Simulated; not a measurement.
# How the conductance of TiC/MgO/NbB2 changes with thickness, part 2 of 3

Aim: the conductance of TiC/MgO/NbB2 junctions as the barrier thickens. The lower electrode is TiC rock salt(111), the upper one NbB2 AlB2(0001); the barrier is MgO rock salt(111) (Mg and Mg faces). In the first transport cell, after relaxation, the nearest pair of electrode and barrier is Ti–Mg at 3.23 Å, at a slant, at the lower face and Nb–Mg at 3.15 Å, at a slant, at the upper one. All share a net of side 3.062 Å, which strains the lower electrode by +0.0 %, the upper one by -1.5 % and the barrier by +1.9 %, against typed lattice constants near PBE's. The first steps treat the bulk electrodes alone.

PBE DFT, plane waves, PAW files (the session's first sound run).

So far, transmission at the Fermi level (a spin, zone mean): step 5 (T(E) of the junction) 1.3e-5. Also channels of the lower lead: step 5 0.292.

## 6. Conductance on a fine mesh, atomic planes in the barrier 5, gap between the electrodes 10.27 Å

System of this step: TiC/MgO/NbB2. The cell holds 42 atoms: 8 Ti, 7 C, 3 Mg, 2 O, 8 Nb and 14 B. Its edges and angles: a = 3.062 Å, b = 3.062 Å, c = 65.016 Å, α = 90.0°, β = 90.0°, γ = 120.0°. Regions: left electrode, 15 atoms (8 Ti and 7 C); barrier, 5 atoms (3 Mg and 2 O); right electrode, 22 atoms (8 Nb and 14 B). Vacuum lies along c.

The conductance needs T(E) within ten thermal energies of the Fermi level, on steps under 1.5 kT, and a finer mesh (30×30), since the current can rest on few wavevectors.

The input, input.yaml:

```yaml
crystal:
  lattice:
    - [3.062, 0.0, 0.0]
    - [-1.531, 2.6517697864, 0.0]
    - [0.0, 0.0, 65.0157481581]
  atoms:
    - { symbol: Ti, position: [0.33333333, 0.66666667, 0.1076662224] }
    - { symbol: C, position: [0.66666667, 0.33333333, 0.1269130914] }
    - { symbol: Ti, position: [0.0, 0.0, 0.1461599605] }
    - { symbol: C, position: [0.33333333, 0.66666667, 0.1654068295] }
    - { symbol: Ti, position: [0.66666667, 0.33333333, 0.1846536985] }
    - { symbol: C, position: [0.0, 0.0, 0.2039005676] }
    - { symbol: Ti, position: [0.33333333, 0.66666667, 0.2231474366] }
    - { symbol: C, position: [0.66666667, 0.33333333, 0.2423943056] }
[... 30 atom lines left out ...]
    - { symbol: Nb, position: [0.0, 0.0, 0.8404006129] }
    - { symbol: B, position: [0.33333333, 0.66666667, 0.8663671953] }
    - { symbol: B, position: [0.66666667, 0.33333333, 0.8663671953] }
    - { symbol: Nb, position: [0.0, 0.0, 0.8923337776] }
kpoints:
  mp_grid: { grid: [12, 12, 1] }
scf:
  occupations: { method: fermi_dirac, width: 0.1 }
  max_iter: 150
hamiltonian:
  xc: pbe
output:
  transmission:
    kmesh: [30, 30]
    e_range: [-0.26, 0.27]
    de: 0.0375
    leads: [[6, 8], [30, 33]]
```

On the command line:

```console
> dft run input.yaml --threads 4 --pin off --max-ram 18432MiB --backend cpu --events-out ev --progress --plain --runs-dir out
```

Run time: 3.1 min. Hardware: 4 threads of Arm Neoverse V2, shared host; peak memory 3.2 GiB.

This step gave:

| Quantity | Value |
| --- | --- |
| free energy | -67291.1622 eV |
| Fermi energy | 12.04 eV |
| transmission at the Fermi level (a spin, zone mean) | 1.37e-4 |
| channels of the lower lead | 0.3167 |
| channels of the upper lead | 1.359 |
| potential step in the lower lead | 3.8 meV |
| ballistic conductance of the lower lead | 3.08e14 S/m² |
| ballistic conductance of the upper lead | 1.30e15 S/m² |
| junction conductance | 1.34e11 S/m² |
| error estimates by source, in the log's order | 8.2, 8.7, 28.4, 19.3, 2.1 % |
| resistance-area product beyond the leads | 7.434 Ω um² |

One spin. Transmission, zone mean against energy, zero at the Fermi level:

```csv
energy (eV),"transmission, zone mean"
-0.260,1.5e-4
-0.223,1.9e-4
-0.185,1.4e-4
-0.147,1.3e-4
-0.110,1.6e-4
-0.072,2.5e-4
-0.035,1.4e-4
0.003,1.4e-4
0.040,9.4e-5
0.077,1.3e-4
0.115,1.8e-4
0.152,3.8e-4
0.190,7.5e-4
0.228,0.00138
0.265,0.00221
```

One spin. Open channels, zone mean against energy, zero at the Fermi level:

| energy (eV) | lower lead | upper lead |
| --- | --- | --- |
| -0.260 | 0.353 | 1.17 |
| -0.223 | 0.32 | 1.18 |
| -0.185 | 0.327 | 1.23 |
| -0.147 | 0.333 | 1.28 |
| -0.110 | 0.327 | 1.33 |
| -0.072 | 0.327 | 1.34 |
| -0.035 | 0.313 | 1.33 |
| 0.003 | 0.317 | 1.36 |
| 0.040 | 0.347 | 1.36 |
| 0.077 | 0.347 | 1.43 |
| 0.115 | 0.36 | 1.48 |
| 0.152 | 0.387 | 1.54 |
| 0.190 | 0.42 | 1.52 |
| 0.228 | 0.413 | 1.55 |
| 0.265 | 0.393 | 1.56 |

Transmission over k1 and k2. At 0.0025 eV from the Fermi level.

Values in units of 1e-3, 12 rows by 16 columns, each cell a mean:
```
0.0 0.0 0.0 0.0 0.0 0.0 0.0 0.0 0.0 0.0 0.0 0.0 0.0 0.0 0.0 0.0
0.0 0.0 0.0 0.0 0.0 0.0 0.0 0.0 0.0 0.0 0.0 0.0 0.0 0.0 0.0 0.0
0.0 0.0 0.0 0.2 0.2 0.0 0.0 0.2 0.2 0.0 0.0 0.0 0.0 0.0 0.0 0.0
0.0 0.0 0.0 0.0 0.1 0.1 0.0 0.0 0.2 0.0 0.0 0.0 0.0 0.0 0.0 0.0
0.0 0.0 0.0 0.0 0.0 0.3 1.7 2.8 0.8 0.8 0.0 0.0 0.0 0.0 0.0 0.0
0.0 0.0 0.0 0.1 0.2 0.3 1.8 0.8 0.7 1.9 0.1 0.2 0.2 0.0 0.0 0.0
0.0 0.0 0.0 0.1 0.1 0.0 0.5 2.6 0.9 1.7 2.1 0.0 0.1 0.1 0.0 0.0
0.0 0.0 0.0 0.0 0.0 0.0 0.0 0.1 0.6 2.1 0.2 0.0 0.0 0.0 0.0 0.0
0.0 0.0 0.0 0.0 0.0 0.0 0.0 0.2 0.2 0.0 0.0 0.2 0.1 0.0 0.0 0.0
0.0 0.0 0.0 0.0 0.0 0.0 0.0 0.1 0.1 0.0 0.0 0.0 0.2 0.0 0.0 0.0
0.0 0.0 0.0 0.0 0.0 0.0 0.0 0.0 0.0 0.0 0.0 0.0 0.0 0.0 0.0 0.0
0.0 0.0 0.0 0.0 0.0 0.0 0.0 0.0 0.0 0.0 0.0 0.0 0.0 0.0 0.0 0.0
```
Columns: k1 (b1) from -0.5 to 0.467; rows upwards: k2 (b2) from -0.5 to 0.467.

G = 1.3e11 S/m² (1/G = 7.44 Ω µm²). The largest error estimate is 28 %, from the mesh across the current. In the worse lead the potential repeats within 5.3 meV, which the program lets pass, though it still puts 19 % of error on the junction's conductance through them. By hand, Landauer's formula with T at one energy: G = (e²/h) ΣT / A = 3.874e-5 S × 2.7e-4 / 8.120 Å² = 1.3e11 S/m², with T summed over both spins. The printed value averages T over the Fermi window and is 1.0 times this.

## 7. Conductance, 44 atoms

System of this step: TiC/MgO/NbB2. The cell holds 44 atoms: 8 Ti, 7 C, 4 Mg, 3 O, 8 Nb and 14 B. Its edges and angles: a = 3.062 Å, b = 3.062 Å, c = 67.458 Å, α = 90.0°, β = 90.0°, γ = 120.0°. Regions: left electrode, 15 atoms (8 Ti and 7 C); barrier, 7 atoms (4 Mg and 3 O); right electrode, 22 atoms (8 Nb and 14 B). Vacuum lies along c.

Barrier layers are added or taken out in the middle, and the relaxed faces stay.

The input, input.yaml:

```yaml
crystal:
  lattice:
    - [3.062, 0.0, 0.0]
    - [-1.531, 2.6517697864, 0.0]
    - [0.0, 0.0, 67.4576695466]
  atoms:
    - { symbol: Ti, position: [0.33333333, 0.66666667, 0.103768779] }
    - { symbol: C, position: [0.66666667, 0.33333333, 0.1223189245] }
    - { symbol: Ti, position: [0.0, 0.0, 0.1408690701] }
    - { symbol: C, position: [0.33333333, 0.66666667, 0.1594192157] }
    - { symbol: Ti, position: [0.66666667, 0.33333333, 0.1779693612] }
    - { symbol: C, position: [0.0, 0.0, 0.1965195068] }
    - { symbol: Ti, position: [0.33333333, 0.66666667, 0.2150696524] }
    - { symbol: C, position: [0.66666667, 0.33333333, 0.233619798] }
[... 32 atom lines left out ...]
    - { symbol: Nb, position: [0.66666667, 0.33333333, 0.8461780013] }
    - { symbol: B, position: [0.0, 0.0, 0.8712046112] }
    - { symbol: B, position: [0.33333333, 0.66666667, 0.8712046112] }
    - { symbol: Nb, position: [0.66666667, 0.33333333, 0.896231221] }
kpoints:
  mp_grid: { grid: [12, 12, 1] }
scf:
  occupations: { method: fermi_dirac, width: 0.1 }
  max_iter: 150
hamiltonian:
  xc: pbe
output:
  transmission:
    kmesh: [30, 30]
    e_range: [-0.26, 0.27]
    de: 0.0375
    leads: [[6, 8], [32, 35]]
```

The job ended after 3.3 min (4 threads; peak memory 3.4 GiB).

Numbers from this step:

```yaml
free_energy: -69785.2853 eV
fermi_energy: 11.99 eV
transmission_at_the_fermi_level_a_spin_zone_mean: 2.49e-5
potential_step_in_the_lower_lead: 15 meV
ballistic_conductance_of_the_lower_lead: 3.09e14 S/m²
junction_conductance: 2.33e10 S/m²
error_estimates_by_source_in_the_log_s_order: 29.2, 40.3, 38, 33.1, 3.6 %
resistance_area_product_beyond_the_leads: 42.87 Ω um²
```

One spin. Transmission, zone mean against energy, zero at the Fermi level:

```
energy (eV)  transmission, zone mean
     -0.260                   2.5e-5
     -0.223                   3.4e-5
     -0.185                   2.6e-5
     -0.147                   2.2e-5
     -0.110                   2.7e-5
     -0.072                   4.7e-5
     -0.035                   2.6e-5
      0.003                   2.5e-5
      0.040                   1.7e-5
      0.077                   1.9e-5
      0.115                   2.6e-5
      0.152                   6.6e-5
      0.190                   1.8e-4
      0.228                   2.6e-4
      0.265                   1.8e-4
```

One spin. Table of open channels, zone mean by energy, zero at the Fermi level:

(Unchanged from step 6.)

Transmission over k1 and k2. At 0.0025 eV from the Fermi level.

Ten even steps from '0' (0.00 × 1e-4) to '9' (9.48 × 1e-4), each cell a mean:
```
000000000000000000000000000000
000000000000000000000000000000
000000000000000000000000000000
000000000000000000000000000000
000000000000000000000000000000
000000000000000000000000000000
000000000000000000000000000000
000000000000181000000000000000
000000000003254122000000000000
000000000007531249000000000000
000000000000231014100000000000
000000000000173112540000000000
000000000000053244360000000000
000000000000000029100000000000
000000000000000000000000000000
000000000000000000000000000000
000000000000000000000000000000
000000000000000000000000000000
000000000000000000000000000000
000000000000000000000000000000
000000000000000000000000000000
000000000000000000000000000000
```
Columns: k1 (b1) from -0.5 to 0.467; rows upwards: k2 (b2) from -0.5 to 0.467.

G = 2.3e10 S/m² (1/G = 42.9 Ω µm²), 0.17 times the step before of this kind. Apart from band edges and resonances, the largest error estimate is 38 %, from the mesh across the current. For edges and narrow resonances that could lie between the energies solved the program puts 40 %, while dropping every other energy moves G by 29 %. In the worse lead the potential repeats within 15 meV, which the program lets pass, though it still puts 33 % of error on the junction's conductance through them.

## 8. Conductance on a fine mesh, atomic planes in the barrier 9, gap between the electrodes 15.15 Å

System of this step: TiC/MgO/NbB2. The cell holds 46 atoms: 8 Ti, 7 C, 5 Mg, 4 O, 8 Nb and 14 B. Its edges and angles: a = 3.062 Å, b = 3.062 Å, c = 69.900 Å, α = 90.0°, β = 90.0°, γ = 120.0°. Regions: left electrode, 15 atoms (8 Ti and 7 C); barrier, 9 atoms (5 Mg and 4 O); right electrode, 22 atoms (8 Nb and 14 B). Vacuum lies along c.

The input, input.yaml:

```yaml
crystal:
  lattice:
    - [3.062, 0.0, 0.0]
    - [-1.531, 2.6517697864, 0.0]
    - [0.0, 0.0, 69.8995909351]
  atoms:
    - { symbol: Ti, position: [0.33333333, 0.66666667, 0.1001436476] }
    - { symbol: C, position: [0.66666667, 0.33333333, 0.1180457493] }
    - { symbol: Ti, position: [0.0, 0.0, 0.1359478511] }
    - { symbol: C, position: [0.33333333, 0.66666667, 0.1538499529] }
    - { symbol: Ti, position: [0.66666667, 0.33333333, 0.1717520546] }
    - { symbol: C, position: [0.0, 0.0, 0.1896541564] }
    - { symbol: Ti, position: [0.33333333, 0.66666667, 0.2075562581] }
    - { symbol: C, position: [0.66666667, 0.33333333, 0.2254583599] }
[... 34 atom lines left out ...]
    - { symbol: Nb, position: [0.33333333, 0.66666667, 0.851551727] }
    - { symbol: B, position: [0.66666667, 0.33333333, 0.8757040397] }
    - { symbol: B, position: [0.0, 0.0, 0.8757040397] }
    - { symbol: Nb, position: [0.33333333, 0.66666667, 0.8998563524] }
kpoints:
  mp_grid: { grid: [12, 12, 1] }
scf:
  occupations: { method: fermi_dirac, width: 0.1 }
  max_iter: 150
hamiltonian:
  xc: pbe
output:
  transmission:
    kmesh: [30, 30]
    e_range: [-0.26, 0.27]
    de: 0.0375
    leads: [[6, 8], [34, 37]]
```

Run time: 3.8 min. Hardware: 4 threads; peak memory 3.6 GiB.

G = 4.8e9 S/m² (1/G = 210 Ω µm²), 0.20 times the step before of this kind. The largest error estimate is 33 %, from the leads' potential steps. In the worse lead the potential repeats within 15 meV, which the program lets pass, though it still puts 33 % of error on the junction's conductance through them.

## 9. Conductance on a fine mesh, atomic planes in the barrier 11, gap between the electrodes 17.6 Å

System of this step: TiC/MgO/NbB2. The cell holds 48 atoms: 8 Ti, 7 C, 6 Mg, 5 O, 8 Nb and 14 B. Its edges and angles: a = 3.062 Å, b = 3.062 Å, c = 72.342 Å, α = 90.0°, β = 90.0°, γ = 120.0°. Regions: left electrode, 15 atoms (8 Ti and 7 C); barrier, 11 atoms (6 Mg and 5 O); right electrode, 22 atoms (8 Nb and 14 B). Vacuum lies along c.

The input, input.yaml:

```yaml
crystal:
  lattice:
    - [3.062, 0.0, 0.0]
    - [-1.531, 2.6517697864, 0.0]
    - [0.0, 0.0, 72.3415123236]
  atoms:
    - { symbol: Ti, position: [0.33333333, 0.66666667, 0.0967632522] }
    - { symbol: C, position: [0.66666667, 0.33333333, 0.1140610602] }
    - { symbol: Ti, position: [0.0, 0.0, 0.1313588682] }
    - { symbol: C, position: [0.33333333, 0.66666667, 0.1486566762] }
    - { symbol: Ti, position: [0.66666667, 0.33333333, 0.1659544841] }
    - { symbol: C, position: [0.0, 0.0, 0.1832522921] }
    - { symbol: Ti, position: [0.33333333, 0.66666667, 0.2005501001] }
    - { symbol: C, position: [0.66666667, 0.33333333, 0.2178479081] }
[... 36 atom lines left out ...]
    - { symbol: Nb, position: [0.0, 0.0, 0.8565626675] }
    - { symbol: B, position: [0.33333333, 0.66666667, 0.8798997077] }
    - { symbol: B, position: [0.66666667, 0.33333333, 0.8798997077] }
    - { symbol: Nb, position: [0.0, 0.0, 0.9032367478] }
kpoints:
  mp_grid: { grid: [12, 12, 1] }
scf:
  occupations: { method: fermi_dirac, width: 0.1 }
  max_iter: 150
hamiltonian:
  xc: pbe
output:
  transmission:
    kmesh: [30, 30]
    e_range: [-0.26, 0.27]
    de: 0.0375
    leads: [[6, 8], [36, 39]]
```

Wall time 4.5 min (4 threads); peak memory 3.9 GiB; 16 min of CPU time.

One spin. Table of transmission, zone mean by energy, zero at the Fermi level:

```csv
energy (eV),"transmission, zone mean"
-0.260,8.1e-7
-0.223,1.3e-6
-0.185,1.0e-6
-0.147,8.2e-7
-0.110,1.0e-6
-0.072,1.8e-6
-0.035,1.1e-6
0.003,1.0e-6
0.040,8.5e-7
0.077,9.0e-7
0.115,9.6e-7
0.152,1.2e-6
0.190,2.0e-6
0.228,2.7e-6
0.265,2.1e-6
```

G = 1.0e9 S/m² (1/G = 991 Ω µm²), 0.21 times the step before of this kind. The largest error estimate is 32 %, from the mesh across the current. In the worse lead the potential repeats within 5.3 meV, which the program lets pass, though it still puts 8.9 % of error on the junction's conductance through them.

## 10. Conductance on a fine mesh, atomic planes in the barrier 13, gap between the electrodes 20.04 Å

System of this step: TiC/MgO/NbB2. The cell holds 50 atoms: 8 Ti, 7 C, 7 Mg, 6 O, 8 Nb and 14 B. Cell: a = 3.062 Å, b = 3.062 Å, c = 74.783 Å, α = 90.0°, β = 90.0°, γ = 120.0°. Regions: left electrode, 15 atoms (8 Ti and 7 C); barrier, 13 atoms (7 Mg and 6 O); right electrode, 22 atoms (8 Nb and 14 B). Vacuum lies along c.

The input, input.yaml:

```yaml
crystal:
  lattice:
    - [3.062, 0.0, 0.0]
    - [-1.531, 2.6517697864, 0.0]
    - [0.0, 0.0, 74.7834337121]
  atoms:
    - { symbol: Ti, position: [0.33333333, 0.66666667, 0.0936036185] }
    - { symbol: C, position: [0.66666667, 0.33333333, 0.110336597] }
    - { symbol: Ti, position: [0.0, 0.0, 0.1270695756] }
    - { symbol: C, position: [0.33333333, 0.66666667, 0.1438025541] }
    - { symbol: Ti, position: [0.66666667, 0.33333333, 0.1605355326] }
    - { symbol: C, position: [0.0, 0.0, 0.1772685111] }
    - { symbol: Ti, position: [0.33333333, 0.66666667, 0.1940014896] }
    - { symbol: C, position: [0.66666667, 0.33333333, 0.2107344682] }
[... 38 atom lines left out ...]
    - { symbol: Nb, position: [0.66666667, 0.33333333, 0.8612463611] }
    - { symbol: B, position: [0.0, 0.0, 0.8838213713] }
    - { symbol: B, position: [0.33333333, 0.66666667, 0.8838213713] }
    - { symbol: Nb, position: [0.66666667, 0.33333333, 0.9063963815] }
kpoints:
  mp_grid: { grid: [12, 12, 1] }
scf:
  occupations: { method: fermi_dirac, width: 0.1 }
  max_iter: 150
hamiltonian:
  xc: pbe
output:
  transmission:
    kmesh: [30, 30]
    e_range: [-0.26, 0.27]
    de: 0.0375
    leads: [[6, 8], [38, 41]]
```

Run time: 4.8 min. Hardware: 4 threads; peak memory 4.1 GiB; 16 min of CPU time.

One spin. Table of transmission, zone mean by energy, zero at the Fermi level:

```csv
energy (eV),"transmission, zone mean"
-0.260,1.5e-7
-0.223,2.6e-7
-0.185,2.1e-7
-0.147,1.7e-7
-0.110,2.1e-7
-0.072,3.7e-7
-0.035,2.3e-7
0.003,2.2e-7
0.040,2.0e-7
0.077,2.2e-7
0.115,2.4e-7
0.152,2.6e-7
0.190,3.5e-7
0.228,4.7e-7
0.265,4.6e-7
```

G = 2.2e8 S/m² (1/G = 4471 Ω µm²), 0.22 times the step before of this kind. Apart from band edges and resonances, the largest error estimate is 28 %, from the mesh across the current. For edges and narrow resonances that could lie between the energies solved the program puts 238 %, while dropping every other energy moves G by 14 %. In the worse lead the potential repeats within 15 meV, which the program lets pass, though it still puts 25 % of error on the junction's conductance through them.

## 11. The series together

Times are for 4 threads of Arm Neoverse V2, shared host. The series side by side:

| no. | gap between the electrodes (Å) | junction conductance (S/m²) | resistance-area product beyond the leads (Ω um²) | time | memory (GiB) |
| --- | --- | --- | --- | --- | --- |
| 1 | 10.27 | 1.34e11 | 7.434 | 3.1 min | 3.2 |
| 2 | 12.71 | 2.33e10 | 42.87 | 3.3 min | 3.4 |
| 3 | 15.15 | 4.77e9 | 209.6 | 3.8 min | 3.6 |
| 4 | 17.6 | 1.01e9 | 991.2 | 4.5 min | 3.9 |
| 5 | 20.04 | 2.24e8 | 4471 | 4.8 min | 4.1 |

The runs together. Table of transmission, zone mean by energy, zero at the Fermi level:

```csv
energy (eV),10.27,12.71,15.15,17.6,20.04
-0.260,1.5e-4,2.5e-5,4.4e-6,8.1e-7,1.5e-7
-0.223,1.9e-4,3.4e-5,6.6e-6,1.3e-6,2.6e-7
-0.185,1.4e-4,2.6e-5,5.1e-6,1.0e-6,2.1e-7
-0.147,1.3e-4,2.2e-5,4.2e-6,8.2e-7,1.7e-7
-0.110,1.6e-4,2.7e-5,5.0e-6,1.0e-6,2.1e-7
-0.072,2.5e-4,4.7e-5,9.0e-6,1.8e-6,3.7e-7
-0.035,1.4e-4,2.6e-5,5.1e-6,1.1e-6,2.3e-7
0.003,1.4e-4,2.5e-5,4.9e-6,1.0e-6,2.2e-7
0.040,9.4e-5,1.7e-5,3.7e-6,8.5e-7,2.0e-7
0.077,1.3e-4,1.9e-5,3.9e-6,9.0e-7,2.2e-7
0.115,1.8e-4,2.6e-5,4.3e-6,9.6e-7,2.4e-7
0.152,3.8e-4,6.6e-5,6.5e-6,1.2e-6,2.6e-7
0.190,7.5e-4,1.8e-4,1.3e-5,2.0e-6,3.5e-7
0.228,0.00138,2.6e-4,3.2e-5,2.7e-6,4.7e-7
0.265,0.00221,1.8e-4,1.3e-5,2.1e-6,4.6e-7
```

## 12. Fit against thickness

This step: Fit of the logarithm of the conductance against the barrier's thickness, from PBE DFT, plane waves, PAW files.

No new run: the logarithm is fitted against the thickness.

Numbers from this step:

```yaml
decay_constant_of_the_conductance: 0.65 Å⁻¹
r_m_s_misfit_of_ln_g: 0.07
```

From the end points alone, β = ln(1.34e+11 / 2.24e+08) / 9.77 Å = 6.40 / 9.77 Å = 0.65 Å⁻¹.

[end of part 2 of 3]

[Logs are printed without paths, hosts, clocks, repeated set-up lines and the standing remarks that a program may print on its own settings, such as how far it seeks lower states.]

[Hosts, paths, dates, database ids (printed as entryN), source tags and the programs' standing remarks are cut or masked in the printed files.]
